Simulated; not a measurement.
# The 1T-SbTeI monolayer between two gates

Wanted: Fermi level and gate voltage of the 1T-SbTeI monolayer as it is charged.

Calculated with an electronic-structure code; plane-wave DFT, PBE-D3(BJ), built-in PAW.

## (1) Starting point

The cell holds 3 atoms: 1 I, 1 Sb and 1 Te. Its edges and angles: a = 4.277 Å, b = 4.277 Å, c = 37.227 Å, α = 90.0°, β = 90.0°, γ = 120.0°. Vacuum lies along c.

Structure file:

```cif
data_structure
_symmetry_space_group_name_H-M 'P 1'
_symmetry_Int_Tables_number 1
_cell_length_a 4.2772
_cell_length_b 4.2772
_cell_length_c 37.2274
_cell_angle_alpha 90.000
_cell_angle_beta 90.000
_cell_angle_gamma 120.000
_cell_volume 589.82
loop_
_atom_site_label
_atom_site_type_symbol
_atom_site_fract_x
_atom_site_fract_y
_atom_site_fract_z
_atom_site_occupancy
I1 I 0.66667 0.33333 0.45800 1
Sb2 Sb 0.00000 0.00000 0.50184 1
Te3 Te 0.33333 0.66667 0.54200 1
```

## (2) Relaxing the slab

The starting cell is a guess, so the in-plane lattice and the atoms are relaxed first, with the slab cut off from its images along the normal.

Input file input.yaml:

```yaml
crystal:
  lattice:
    - [4.27725, 0.0, 0.0]
    - [-2.138625, 3.7042071583, 0.0]
    - [0.0, 0.0, 37.2274305558]
  atoms:
    - { symbol: I, position: [0.6666666667, 0.3333333333, 0.4579956163] }
    - { symbol: Sb, position: [0.0, 0.0, 0.5018373409] }
    - { symbol: Te, position: [0.3333333333, 0.6666666667, 0.5420043837] }
  periodic: [true, true, false]
kpoints:
  mp_grid: { grid: [12, 12, 1] }
hamiltonian:
  xc: pbe
  dispersion: d3bj
scf:
  occupations: { method: fermi_dirac, width: 0.05 }
  convergence: { dr2_threshold: 1.0e-09 }
relax:
  f_tol: 0.004
  max_steps: 90
  cell: {}
output:
  write_potential: true
  write_density: true
  volumetric_format: npy
```

Run with:

```console
$ dft run input.yaml --threads 4 --pin off --max-ram 6144MiB --backend cpu --events-out ev --progress --plain --runs-dir out
```

Numbers of over 12 decimals in the logs are rounded to 6 here.

Output:

```text
Warning: relax.cell: scf.convergence.dr2_threshold = 1e-9 eV is looser than the 1.74085177931e-10 eV advised for a relaxation that steers and ends on the stress (1e-10 eV for each atom of the cell: 3, times the square of relax.cell.stress_2d_tol = 0.05 N/m over 13.1 Å (the atoms' height at the walk's start and 5 Å past either face), 3.809e-2 GPa, over a crystal's default 0.05). What an SCF threshold leaves in a stress goes as its square root, and in the free energy as the threshold itself, and one threshold admits the most on a small cell: [figures from the program's tests cut] Set scf.convergence.dr2_threshold to 1.74085177931e-10 eV or tighter. [rest of the remark cut]
Engine: dft, x86_64-unknown-linux-gnu
Pseudopotentials: kind: paw
Pseudopotential: I, paw, valence charge 17, recommended cutoff 420 eV (normal), I.paw
Pseudopotential: Sb, paw, valence charge 15, recommended cutoff 420 eV (normal), Sb.paw
Pseudopotential: Te, paw, valence charge 16, recommended cutoff 420 eV (normal), Te.paw
Functional definition: PBE
  parameter kappa = 0.804
  parameter beta = 0.066725
  exchange = pbe_x(kappa = kappa, mu = beta*pi^2/3)
  correlation = pbe_c(beta = beta)
Crystal: 3 atoms, lattice volume = 589.825 Å³
Basis set: ecut = 420 eV, 11495 PW (Γ), exchange–correlation on 60×60×500 points (8 copies of the dense FFT grid, shifted against one another)
Bands: 29, of which v1, the nominal top of the filled ones, is band 24 counted from 1 (23 counted from 0)
Symmetry: 6 space group operations
Space group: P3m1 (ITA 156), of the structure as read, at distance tolerance 8.4e-5 Å
k-points: 19 of 144 (time reversal used)
Non-local potential: I, projectors of the file, l = 0: 2, l = 1: 2, l = 2: 2, l = 3: 2
Non-local potential: Sb, projectors of the file, l = 0: 2, l = 1: 2, l = 2: 2, l = 3: 2
Non-local potential: Te, projectors of the file, l = 0: 2, l = 1: 2, l = 2: 2, l = 3: 2
PAW form: soft (Blöchl's): semilocal exchange-correlation on the pseudo side does not see the compensation charge
PAW one-centre angular grid: I, 590 points (default); XC on 64 Gauss nodes
PAW one-centre angular grid: Sb, 590 points (default); XC on 64 Gauss nodes
PAW one-centre angular grid: Te, 590 points (default); XC on 64 Gauss nodes
Initial density: superposition of atomic densities (neutral atoms: chi_scale 0, normalization atom), corrected by the library's trained network
Initial wavefunctions: pseudopotential atomic-orbital guess
Functional: x = pbe(κ = 0.804, μ = 0.219515), c = pbe(β = 0.066725)
SCF iter   1: F=—  HF=-20978.438282 eV  |F-HF|=—  |Δ(HF+E_count)|=         —  Δρ=1.18e-3  dr2=1.91e-1  ethr=1.77e-3  ⟨swp⟩=18.1  Hψ=4251  notcnv=0
preconditioner: auto → Resta (q_TF=auto, 1.796 Å⁻¹)  ε∞=1.5  [insulator: Δε(μ)=0.705 eV  Ē_g=9.102 eV  σ=0.050 eV  W_gap=1.00  n_scr=62 (ndim 8)  ℏωp=6.5 eV  f_vac=0.806  D(μ)=0.00/eV (n_scr^D=0)  ε∞_Penn≈1.5  vacuum switching on, ρ_ref=6.0e-3 e/Å³]
SCF iter   2: F=—  HF=-20978.551666 eV  |F-HF|=—  |Δ(HF+E_count)|=   1.13e-1  Δρ=3.96e-3  dr2=1.51e0  ethr=3.98e-4  ⟨swp⟩=6.2  Hψ=1463  notcnv=0  defer=14  recentre
SCF iter   3: F=—  HF=-20978.420202 eV  |F-HF|=—  |Δ(HF+E_count)|=   1.31e-1  Δρ=4.44e-4  dr2=5.47e-3  ethr=3.98e-4  ⟨swp⟩=5.1  Hψ=1173  notcnv=0  defer=14
SCF iter   4: F=—  HF=-20978.420899 eV  |F-HF|=—  |Δ(HF+E_count)|=   6.97e-4  Δρ=2.59e-4  dr2=1.22e-3  ethr=1.14e-5  ⟨swp⟩=3.2  Hψ=1241  notcnv=0  defer=15
SCF iter   5: F=—  HF=-20978.420991 eV  |F-HF|=—  |Δ(HF+E_count)|=   9.23e-5  Δρ=1.36e-4  dr2=1.28e-4  ethr=2.54e-6  ⟨swp⟩=2.2  Hψ=674  notcnv=0  defer=15
SCF iter   6: F=—  HF=-20978.421097 eV  |F-HF|=—  |Δ(HF+E_count)|=   1.06e-4  Δρ=3.60e-5  dr2=1.81e-5  ethr=2.67e-7  ⟨swp⟩=3.3  Hψ=1132  notcnv=0  defer=15
SCF iter   7: F=—  HF=-20978.421105 eV  |F-HF|=—  |Δ(HF+E_count)|=   8.21e-6  Δρ=1.59e-5  dr2=4.65e-6  ethr=3.77e-8  ⟨swp⟩=3.3  Hψ=1185  notcnv=0  defer=15
SCF iter   8: F=—  HF=-20978.420977 eV  |F-HF|=—  |Δ(HF+E_count)|=   1.29e-4  Δρ=6.22e-6  dr2=6.22e-7  ethr=9.70e-9  ⟨swp⟩=3.3  Hψ=1031  notcnv=0  defer=15
SCF iter   9: F=—  HF=-20978.420977 eV  |F-HF|=—  |Δ(HF+E_count)|=   8.04e-8  Δρ=2.57e-6  dr2=7.80e-8  ethr=1.29e-9  ⟨swp⟩=3.3  Hψ=1005  notcnv=0  defer=15
SCF iter  10: F=—  HF=-20978.420977 eV  |F-HF|=—  |Δ(HF+E_count)|=   1.76e-9  Δρ=5.93e-7  dr2=3.16e-9  ethr=1.63e-10  ⟨swp⟩=2.5  Hψ=900  notcnv=0  defer=15
SCF iter  11: F=-20978.420977 eV  HF=-20978.420977 eV  |F-HF|=5.17e-10  |Δ(HF+E_count)|=   1.93e-9  Δρ=1.02e-7  dr2=7.75e-11  ethr=2.08e-12  ⟨swp⟩=12.1  Hψ=3858  notcnv=0
SCF 1 converged in 11 iterations: F = -20978.420977 eV  dr2 = 7.75e-11
  greatest PAW one-centre occupation: 0.999 electrons in one spin orbital (limit 2), on the I atom at site 0 (counted from 0), in its partial waves of l = 2
relax step   1: F+E_penalty+E_count = -20978.42097671 eV  Δ(F+E_penalty+E_count) = +0.000e0 eV  max|allowed force component| = 2.015e0 eV/Å  Δτ_max = 0.0000 Å  P = +3.918 N/m  Ω = 589.825 Å³  fix = [c, alpha, beta]  reactions: c +0.000 N/m  (11 SCF iters, accepted)
Crystal: 3 atoms, lattice volume = 595.005 Å³
Basis set: ecut = 420 eV, 11567 PW (Γ), exchange–correlation on 60×60×500 points (8 copies of the dense FFT grid, shifted against one another)
Initial density: handed on by an earlier stage of this run
Initial wavefunctions: those handed on with the density
iter 1 solved again at ethr=3.19e-4 eV; its pass at ethr=3.10e-3 eV (dr2=1.53e-1 eV) is discarded
SCF iter   1: F=—  HF=-20978.882701 eV  |F-HF|=—  |Δ(HF+E_count)|=         —  Δρ=2.40e-3  dr2=1.51e-1  ethr=3.19e-4  ⟨swp⟩=2.3  Hψ=4118  notcnv=0
preconditioner: auto → Resta (q_TF=auto, 1.793 Å⁻¹)  ε∞=1.5  [insulator: Δε(μ)=1.053 eV  Ē_g=8.771 eV  σ=0.050 eV  W_gap=1.00  n_scr=62 (ndim 8)  ℏωp=6.5 eV  f_vac=0.796  D(μ)=0.00/eV (n_scr^D=0)  ε∞_Penn≈1.5  vacuum switching on, ρ_ref=5.6e-3 e/Å³]
SCF iter   2: F=—  HF=-20978.967534 eV  |F-HF|=—  |Δ(HF+E_count)|=   8.48e-2  Δρ=3.65e-3  dr2=1.32e0  ethr=3.15e-4  ⟨swp⟩=5.8  Hψ=1692  notcnv=0  defer=11  recentre
SCF iter   3: F=—  HF=-20978.870164 eV  |F-HF|=—  |Δ(HF+E_count)|=   9.74e-2  Δρ=1.61e-3  dr2=3.68e-2  ethr=3.15e-4  ⟨swp⟩=5.2  Hψ=1216  notcnv=0  defer=12
SCF iter   4: F=—  HF=-20978.866390 eV  |F-HF|=—  |Δ(HF+E_count)|=   3.77e-3  Δρ=6.24e-4  dr2=1.22e-3  ethr=7.66e-5  ⟨swp⟩=2.5  Hψ=829  notcnv=0  defer=13
SCF iter   5: F=—  HF=-20978.866491 eV  |F-HF|=—  |Δ(HF+E_count)|=   1.01e-4  Δρ=1.50e-4  dr2=9.63e-5  ethr=2.55e-6  ⟨swp⟩=3.3  Hψ=980  notcnv=0  defer=13
[...]
SCF iter   8: F=—  HF=-20978.918315 eV  |F-HF|=—  |Δ(HF+E_count)|=   1.32e-4  Δρ=3.80e-6  dr2=1.35e-7  ethr=5.96e-9  ⟨swp⟩=3.1  Hψ=846  notcnv=0  defer=7
SCF iter   9: F=—  HF=-20978.918315 eV  |F-HF|=—  |Δ(HF+E_count)|=   9.52e-8  Δρ=1.04e-6  dr2=1.12e-8  ethr=2.82e-10  ⟨swp⟩=3.2  Hψ=1137  notcnv=0  defer=7
SCF iter  10: F=—  HF=-20978.918315 eV  |F-HF|=—  |Δ(HF+E_count)|=   5.89e-9  Δρ=3.47e-7  dr2=1.58e-9  ethr=2.34e-11  ⟨swp⟩=3.6  Hψ=1186  notcnv=0  defer=7
SCF iter  11: F=-20978.918315 eV  HF=-20978.918315 eV  |F-HF|=4.37e-11  |Δ(HF+E_count)|=   1.73e-9  Δρ=7.36e-8  dr2=5.24e-11  ethr=2.08e-12  ⟨swp⟩=10.6  Hψ=3509  notcnv=0
SCF 3 converged in 11 iterations: F = -20978.918315 eV  dr2 = 5.24e-11
relax step   3: F+E_penalty+E_count = -20978.91831508 eV  Δ(F+E_penalty+E_count) = -5.194e-2 eV  max|allowed force component| = 2.752e-1 eV/Å  Δτ_max = 0.1735 Å  P = -0.864 N/m  Ω = 591.442 Å³  energy of the carried Pulay correction = -4.583e-5 eV  fix = [c, alpha, beta]  reactions: c -0.000 N/m  (11 SCF iters, accepted)
[...]
relax step   4: F+E_penalty+E_count = -20978.93146833 eV  Δ(F+E_penalty+E_count) = -1.315e-2 eV  max|allowed force component| = 4.523e-2 eV/Å  Δτ_max = 0.0375 Å  P = -0.332 N/m  Ω = 587.747 Å³  energy of the carried Pulay correction = +5.907e-5 eV  fix = [c, alpha, beta]  reactions: c -0.000 N/m  (9 SCF iters, accepted)
[...]
relax step   5: F+E_penalty+E_count = -20978.93318592 eV  Δ(F+E_penalty+E_count) = -1.718e-3 eV  max|allowed force component| = 1.783e-2 eV/Å  Δτ_max = 0.0002 Å  P = -0.107 N/m  Ω = 583.458 Å³  energy of the carried Pulay correction = +1.816e-4 eV  fix = [c, alpha, beta]  reactions: c -0.000 N/m  (7 SCF iters, accepted)
[...]
relax step   6: F+E_penalty+E_count = -20978.93372024 eV  Δ(F+E_penalty+E_count) = -5.343e-4 eV  max|allowed force component| = 9.716e-3 eV/Å  Δτ_max = 0.0070 Å  P = +0.003 N/m  Ω = 580.119 Å³  energy of the carried Pulay correction = +2.777e-4 eV  fix = [c, alpha, beta]  reactions: c +0.000 N/m  (7 SCF iters, accepted)
[...]
relax step   7: F+E_penalty+E_count = -20978.93375276 eV  Δ(F+E_penalty+E_count) = -3.252e-5 eV  max|allowed force component| = 2.421e-3 eV/Å  Δτ_max = 0.0024 Å  P = -0.003 N/m  Ω = 579.713 Å³  energy of the carried Pulay correction = +2.894e-4 eV  fix = [c, alpha, beta]  reactions: c -0.000 N/m  (7 SCF iters, accepted)
Initial wavefunctions: pseudopotential atomic-orbital guess (no wavefunctions were taken with the density)
iter 1 solved again at ethr=2.45e-6 eV; its pass at ethr=3.10e-3 eV (dr2=1.18e-3 eV) is discarded
SCF iter   1: F=—  HF=-20978.933611 eV  |F-HF|=—  |Δ(HF+E_count)|=         —  Δρ=6.53e-6  dr2=4.81e-8  ethr=2.45e-6  ⟨swp⟩=5.1  Hψ=5856  notcnv=0
eigensolver tolerance schedule: the retry pair's looser diagonalisation over-reported the residual by 24477.45 of it (diagonalisation noise at an unbounded share of the residual, at the tolerance the schedule requests for it); recorded, not acted on — ethr = c·dr2/N_el stays at c = 1.0e-1
preconditioner: auto → Resta (q_TF=auto, 1.801 Å⁻¹)  ε∞=1.6  [insulator: Δε(μ)=1.267 eV  Ē_g=8.591 eV  σ=0.050 eV  W_gap=1.00  n_scr=62 (ndim 8)  ℏωp=6.5 eV  f_vac=0.790  D(μ)=0.00/eV (n_scr^D=0)  ε∞_Penn≈1.6  vacuum switching on, ρ_ref=5.4e-3 e/Å³]
SCF iter   2: F=—  HF=-20978.933481 eV  |F-HF|=—  |Δ(HF+E_count)|=   1.30e-4  Δρ=3.16e-6  dr2=4.97e-8  ethr=1.00e-10  ⟨swp⟩=5.6  Hψ=1846  notcnv=0
SCF iter   3: F=—  HF=-20978.933481 eV  |F-HF|=—  |Δ(HF+E_count)|=   5.19e-8  Δρ=2.53e-6  dr2=5.24e-7  ethr=1.00e-10  ⟨swp⟩=2.9  Hψ=986  notcnv=0  recentre
SCF iter   4: F=—  HF=-20978.933481 eV  |F-HF|=—  |Δ(HF+E_count)|=   3.56e-8  Δρ=1.24e-6  dr2=8.24e-9  ethr=1.00e-10  ⟨swp⟩=2.3  Hψ=669  notcnv=0
SCF iter   5: F=-20978.933481 eV  HF=-20978.933481 eV  |F-HF|=3.64e-12  |Δ(HF+E_count)|=   3.29e-9  Δρ=2.42e-7  dr2=1.64e-10  ethr=2.08e-12  ⟨swp⟩=15.9  Hψ=4439  notcnv=0
SCF 8 converged in 5 iterations: F = -20978.933481 eV  dr2 = 1.64e-10
relax step   8: F+E_penalty+E_count = -20978.93348056 eV  Δ(F+E_penalty+E_count) = +2.722e-4 eV  max|allowed force component| = 2.399e-3 eV/Å  Δτ_max = 0.0000 Å  P = -0.004 N/m  Ω = 579.713 Å³  fix = [c, alpha, beta]  reactions: c -0.000 N/m  stress off target by 3.81e-3 N/m on what of the cell is left free  SCF on the basis re-selected at this cell (its energy is not comparable with the rows above)  (5 SCF iters)
basis re-selected at this cell: Δ(F+E_penalty+E_count) = +2.722e-4 eV, ΔP = -0.001 N/m vs the last step (what re-selecting the basis moved, of the pressure what is left beyond the Pulay correction that the steps carried, after the strain that the cell walked since its last selection, with what the two solves' SCF thresholds leave and, on support functions, any second-order correction that the steps lacked; it is no m [...]
WARN: The output density's exchange-correlation potential varies sharply where the density is thin. Do not read a vacuum level from v_tot or v_xc, or from such a field of the output density. On a cell that repeats whose density bears no net charge and no dipole along the vacuum's axis use v_es (v_loc + v_h of the components); under efield.dipole_correction with no amplitude use v_es + v_field, which holds any externa [...]
SCF converged after 5 iterations
Free energy (F): -20978.933481 eV
Harris-Foulkes:  -20978.933481 eV  (|F-HF|=3.64e-12)
Internal energy: -20978.933480 eV  (E = F + TS)
E sigma→0 (E₀):  -20978.933480 eV
Entropy (-TS):   -0.000000 eV (-0.000 meV/atom)
Fermi energy:    -4.624783 eV
--- Per-component energies (eV) ---
  E_band       = -1442.337938
  E_kinetic    = 574.411263
  E_local      = -104313.878330  (includes V_loc(G=0)·N_el)
  E_nonlocal   = -40.657533
  E_hartree    = 51975.877763
  E_xc         = -390.064427
  E_vxc        = -327.746480  (∫ρ·V_xc dr)
  E_paw        = -14051.295081  (= ΣΔE_a)
  E_vpaw       = -1286.221126  (= ΣTr[D̂ρ^β])
  E_aug_tail   = -0.000187  (compensation charges beyond the density's cutoff)
  E_ewald      = 45267.526189
  E_disp       = -0.853137  (pairwise vdW)
  E_smearing   = -0.000000  (= −TS)
  E_closure    = -0.000000  (closes the sum)
  Σ components = -20978.933481   (vs F -20978.933481, Δ=0.00e0)
--- Forces (eV/Å), atoms counted from 1 ---
  atom   1  I      0.00000000     0.00000000    -0.00064259
  atom   2  Sb     0.00000000     0.00000000     0.00239921
  atom   3  Te     0.00000000    -0.00000000    -0.00175531
  max |Σ_I F_I| component: 1.30e-6 eV/Å
--- 2D stress c σ (N/m, compression-positive) ---
       -0.003811      -0.000000      -0.000000
       -0.000000      -0.003811      -0.000000
       -0.000000      -0.000000      -0.000000
  P = ½ c Tr σ = -0.0038 N/m
--- Band table (eV; the first three rows and the last of 19) ---
  k-point 0: bands = [... 20 lower, -6.7000, -6.0961, -6.0961, -5.8296, -4.0461, -3.4873, -3.4873, -0.7558, ... 1 higher]
  k-point 1: bands = [... 20 lower, -6.8612, -6.4501, -6.0805, -5.4759, -3.8068, -3.4085, -3.3736, -0.6600, ... 1 higher]
  k-point 2: bands = [... 20 lower, -7.1926, -6.9011, -6.1159, -5.3699, -3.7161, -3.1080, -2.8085, -0.4696, ... 1 higher]
  k-point 18: bands = [... 20 lower, -8.8909, -7.0408, -6.9016, -5.9893, -2.9187, -2.4082, -2.0606, 1.2325, ... 1 higher]
  the weakly bound empty levels are not read free of the cell's end (no_gap_told)
--- Relaxed structure (7 steps of the walk, 7 accepted, 1 SCFs on fresh bases) ---
  F+E_penalty+E_count = -20978.93348056 eV   max|allowed force component| = 2.399e-3 eV/Å   (the final SCF, on the basis selected at the relaxed cell)
  cell:  # Å, volume = 579.7128 Å³
    - [4.240427, 0, 0]
    - [-2.120214, 3.672318, 0]
    - [0, 0, 37.2274305558]
  atoms:
    - { symbol: I, position: [0.666667, 0.333333, 0.448768] }
    - { symbol: Sb, position: [1.790938797414977e-18, 0, 0.503691] }
    - { symbol: Te, position: [0.333333, 0.666667, 0.549379] }
```

Wall time 45 s (4 threads of Intel Xeon Platinum 8488C (Sapphire Rapids), shared host); peak memory 1.1 GiB.

Step by step:

```
step  energy less that of the first step (eV)  largest force component (eV/Å)  volume (Å³)
   1                                   0.0000                          2.0153       589.82
   2                                  -0.4454                          0.6873       595.00
   3                                  -0.4973                          0.2752       591.44
   4                                  -0.5105                          0.0452       587.75
   5                                  -0.5122                          0.0178       583.46
   6                                  -0.5127                          0.0097       580.12
   7                                  -0.5128                          0.0024       579.71
  8*                                  -0.5125                          0.0024       579.71
```

Relaxation steps marked * repeat the geometry before them on a plane-wave basis chosen anew for their cell, so energy and pressure can jump there.

Forces are held to the 6 operations that the run works with; a distortion that breaks them can't arise in this run.

```
cell as run  before  after  change
      a (Å)   4.277  4.240  -0.9 %
      b (Å)   4.277  4.240  -0.9 %
```

The atoms that moved most (Å, along periodic axes as changes of fractional coordinates times the final cell, across vacuum about the mean position):

```
atom     dx     dy      dz  length
  I1  0.000  0.000  -0.344   0.344
 Te3  0.000  0.000   0.275   0.275
 Sb2  0.000  0.000   0.069   0.069
```

The relaxed structure:

```
I Sb Te
1.0
     4.24043    0.00000    0.00000
    -2.12021    3.67232    0.00000
     0.00000    0.00000   37.22743
I Sb Te
1 1 1
Direct
  0.66667 0.33333 0.44877
  0.00000 0.00000 0.50369
  0.33333 0.66667 0.54938
```

The lattice constant a goes from 4.277 to 4.240 Å.

[end of part 1 of 4]

[Logs are printed without paths, hosts, clocks, repeated set-up lines and the standing remarks that a program may print on its own settings, such as how far it seeks lower states.]

[Hosts, paths, dates, database ids (printed as entryN), source tags and the programs' standing remarks are cut or masked in the printed files.]

[Maps of the electrostatic potential energy from the program leave out the sawtooth potential of an applied field or a dipole correction, so their vacuum need not be flat; planar profiles and work functions include it.]
